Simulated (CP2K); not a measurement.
Two runs for the F K edge of sulfur tetrafluoride. Run A: CP2K XAS_TDP, all-electron GAPW, PBEh(45%), aug-cc-pVTZ, TDA, no relativity. Run B differs in one setting.

First lines with a strength over 0.0015. A:

```csv
atom,energy (eV),states,"strength, one atom"
"F1 (bonded to S), 2 alike",680.27,1,0.0071
,681.10,1,0.0333
,683.43,1,0.0063
,684.32,1,0.0031
,687.43,2,0.0111
"F4 (bonded to S), 2 alike",680.84,1,0.0351
,683.64,1,0.0155
,686.16,1,0.0060
,686.51,1,0.0023
,689.23,1,0.0017
```

B:

```csv
atom,energy (eV),states,"strength, one atom"
"F1 (bonded to S), 2 alike",683.55,1,0.0071
,684.39,1,0.0332
,686.72,1,0.0062
,687.61,1,0.0031
,690.72,2,0.0111
"F4 (bonded to S), 2 alike",684.76,1,0.0349
,687.57,1,0.0154
,690.09,1,0.0060
,690.44,1,0.0023
,693.16,1,0.0017
```

**Question.** Which was it: GW2X switched on, the basis, the functional, scalar relativity switched on?

GW2X switched on. GW2X shifts an atom's lines together and keeps their spacings. Against PBEh(45%) in aug-cc-pVTZ, the leading lines move by +3.29 eV (F1, to 684.39) and +3.92 eV (F4, to 684.76).

Wall times of the underlying runs (CP2K, core-level spectrum, PBEh(45%), all-electron, F4S, 5 atoms, basis aug-cc-pVTZ): 2 runs, 47 to 93 s each, on 2 threads of Arm Neoverse V1, shared host.

[Banner, clock and machine lines of the logs are left out without a mark of their own.]

[Logs are printed without paths, hosts, clocks, repeated set-up lines and the standing remarks that a program may print on its own settings, such as how far it seeks lower states.]

[Hosts, paths, dates, database ids (printed as entryN), source tags and the programs' standing remarks are cut or masked in the printed files.]
